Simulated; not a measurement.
# Zr(0001) / 1 layer Hf(0001) / Zr(0001): conductance against the length of the lead, part 2 of 2

Aim: how far does the length of the lead move the conductance of Zr(0001) / 1 layer Hf(0001) / Zr(0001), and what does each rung cost?

unnamed code; plane-wave DFT, PBE, PAW files; ballistic transport by layer matching (Landauer), zero bias.

So far, transmission per spin nearest the Fermi level: step 2 (rung 3) 0.583. Also lead conductance per cell (G₀): step 2 0.703.

## 3. Rung 4 (continued)

Per spin. Transmission, zone mean against energy, zero at the Fermi level:

```tsv
energy (eV)	transmission, zone mean
-0.270	0.364
-0.234	0.332
-0.198	0.460
-0.162	0.498
-0.126	0.471
-0.090	0.482
-0.054	0.559
-0.018	0.571
0.018	0.692
0.054	0.733
0.090	0.778
0.126	0.902
0.162	0.902
0.198	0.965
0.234	0.868
0.270	1.00
```

The conductance of the junction is 5.5e14 S/m², 0.29 % under the 5.5e14 S/m² of the last finished run, within the error estimates, leads' steps apart, of 17 and 17 %.

## 4. Rung 5

This rung of a ladder sets the length of the lead to 17 layers.

System of this step: Zr(0001) / 1 layer Hf(0001) / Zr(0001). The cell holds 18 atoms: 17 Zr and 1 Hf. Cell: a = 3.232 Å, b = 3.232 Å, c = 46.223 Å, α = 90.0°, β = 90.0°, γ = 120.0°. It derives from Zr and Hf. Regions: lead, 17 atoms (17 Zr); films, 1 atom (1 Hf). The structure is stacked along c, and the current runs across the ab planes.

File input.yaml:

```yaml
crystal:
  lattice:
    - [3.232, 0.0, 0.0]
    - [-1.616, 2.798994105, 0.0]
    - [0.0, 0.0, 46.2234602325]
  atoms:
    - { symbol: Zr, position: [0.3333333333, 0.6666666667, 0.0278375957] }
    - { symbol: Zr, position: [0.6666666667, 0.3333333333, 0.0835127872] }
    - { symbol: Zr, position: [0.3333333333, 0.6666666667, 0.1391879787] }
    - { symbol: Zr, position: [0.6666666667, 0.3333333333, 0.1948631702] }
    - { symbol: Zr, position: [0.3333333333, 0.6666666667, 0.2505383617] }
    - { symbol: Zr, position: [0.6666666667, 0.3333333333, 0.3062135532] }
    - { symbol: Zr, position: [0.3333333333, 0.6666666667, 0.3618887447] }
    - { symbol: Zr, position: [0.6666666667, 0.3333333333, 0.4175639362] }
    - { symbol: Hf, position: [0.3333333333, 0.6666666667, 0.4721624043] }
    - { symbol: Zr, position: [0.6666666667, 0.3333333333, 0.5267608723] }
    - { symbol: Zr, position: [0.3333333333, 0.6666666667, 0.5824360638] }
    - { symbol: Zr, position: [0.6666666667, 0.3333333333, 0.6381112553] }
    - { symbol: Zr, position: [0.3333333333, 0.6666666667, 0.6937864468] }
    - { symbol: Zr, position: [0.6666666667, 0.3333333333, 0.7494616383] }
    - { symbol: Zr, position: [0.3333333333, 0.6666666667, 0.8051368298] }
    - { symbol: Zr, position: [0.6666666667, 0.3333333333, 0.8608120213] }
    - { symbol: Zr, position: [0.3333333333, 0.6666666667, 0.9164872128] }
    - { symbol: Zr, position: [0.6666666667, 0.3333333333, 0.9721624043] }
kpoints:
  mp_grid: { grid: [11, 11, 1] }
hamiltonian:
  xc: pbe
scf:
  occupations: { method: fermi_dirac, width: 0.1 }
output:
  transmission:
    leads: [[0, 2]]
    kmesh: [18, 18]
    e_range: [-0.27, 0.27]
    de: 0.036
```

Started as:

```console
> dft run input.yaml --threads 4 --pin off --max-ram 8192MiB --backend cpu --events-out ev --progress --plain --runs-dir out
```

Numbers of over 12 decimals in the logs are rounded to 6 here.

The log of the run:

```text
[...]
Crystal: 18 atoms, lattice volume = 418.154 Å³
Basis set: ecut = 420 eV, 8339 PW (Γ)
Bands: 138, of which v1, the nominal top of the filled ones, is band 115 counted from 1 (114 counted from 0)
Symmetry: 12 space group operations
[...]
k-points: 16 of 121 (time reversal used)
[...]
--- Transmission ---
  basis      : 85 plane waves across, 76 finite elements along
  points     : 37, standing for a mesh of 18 x 18
[...]
filled         : 44.3 meV under the level at which it is neutral
    channels       : 7.530864e-1 a spin
[...]
slowest decay  : 0.0502 /Å at (0.2222, 0.1667)
  junction   : crystal 0 to crystal 0, -0.70 to 40.38 Å
    transmission   : 6.934731e-1 a spin
[...]
resistance     : 1.4786e-4 Ω µm² beyond half of each lead's own
[key lines of the parts left out:]
SCF converged after 8 iterations
Free energy (F): -86846.859687 eV
Fermi energy:    14.292730 eV
```

Wall time 96 s (4 threads of Arm Neoverse V2, shared host); peak memory 1.7 GiB.

Numbers from this step:

```
free energy                                                                : -86846.8597 eV
energy at zero smearing                                                    : -86846.5483 eV
Fermi energy                                                               : 14.29 eV
ballistic conductance of the lead                                          : 6.05e14 S/m²
estimated errors of the lead's conductance                                 : 0.5, 18.6, 12 % (band edges, k-mesh, distance from neutral)
lead conductance per cell                                                  : 0.7062 G₀
conductance of the junction                                                : 5.53e14 S/m²
junction conductance per cell                                              : 0.6452 G₀
estimated errors of the junction's conductance                             : 0.2, 2.6, 16.7, 0.1, 12.1 % (energy step, band edges, k-mesh, leads' steps, distance from neutral)
area resistance that the stack adds (contact term taken off, spin by spin) : 0.1479 fΩ m²
```

Per spin. Table of transmission, zone mean by energy, zero at the Fermi level:

```tsv
energy (eV)	transmission, zone mean
-0.270	0.362
-0.234	0.331
-0.198	0.463
-0.162	0.479
-0.126	0.473
-0.090	0.482
-0.054	0.562
-0.018	0.583
0.018	0.693
0.054	0.737
0.090	0.778
0.126	0.902
0.162	0.904
0.198	0.957
0.234	0.875
0.270	0.980
```

The conductance of the junction is 5.5e14 S/m², 0.34 % over the 5.5e14 S/m² of the last finished run, within the error estimates, leads' steps apart, of 17 and 17 %.

## 5. The ladder

Times are for 4 threads of Arm Neoverse V2, shared host. The runs compared:

```tsv
no.	rung (layers)	conductance of the junction (S/m²)	area resistance that the stack adds (contact term taken off, spin by spin) (fΩ m²)	time	memory (GiB)
1	9	5.52e14	0.1490	67 s	0.91
2	13	5.51e14	0.1505	73 s	1.2
3	17	5.53e14	0.1479	96 s	1.7
```

The runs together. The transmission, zone mean by energy, zero at the Fermi level:

```tsv
energy (eV)	9	13	17
-0.270	0.363	0.364	0.362
-0.234	0.331	0.332	0.331
-0.198	0.463	0.460	0.463
-0.162	0.476	0.498	0.479
-0.126	0.473	0.471	0.473
-0.090	0.482	0.482	0.482
-0.054	0.563	0.559	0.562
-0.018	0.583	0.571	0.583
0.018	0.693	0.692	0.693
0.054	0.736	0.733	0.737
0.090	0.778	0.778	0.778
0.126	0.901	0.902	0.902
0.162	0.903	0.902	0.904
0.198	0.957	0.965	0.957
0.234	0.874	0.868	0.875
0.270	0.980	1.00	0.980
```

## 6. Outcome

```yaml
conductance_length_of_the_lead_9: 0.5524×10¹⁵ S/m²
conductance_length_of_the_lead_13: 0.5508×10¹⁵ S/m²
conductance_length_of_the_lead_17: 0.5526×10¹⁵ S/m²
```

What this shows: Over the ladder the conductance spans 0.34 %. Distance from the last rung (17, 96 s): 9: 0.051 % in 67 s; 13: 0.34 % in 73 s. From 9 on, every rung lies within 2 % of the last, at 70 % of its time. The area resistance, a difference of two terms and so more sensitive, spans 0.148 to 0.151 fΩ m² over the rungs at advised settings. The last rung is a reference, not a proven limit, and errors from the settings that all rungs share don't show in this ladder. Spin-orbit coupling is left out, which matters for Hf. The program's error estimate for the conductance, leads' steps apart, is near 17 %. Hf(0001) is stretched by 1.1 % in plane to fit Zr(0001).

[Logs are printed without paths, hosts, clocks, repeated set-up lines and the standing remarks that a program may print on its own settings, such as how far it seeks lower states.]

[Hosts, paths, dates, database ids (printed as entryN), source tags and the programs' standing remarks are cut or masked in the printed files.]
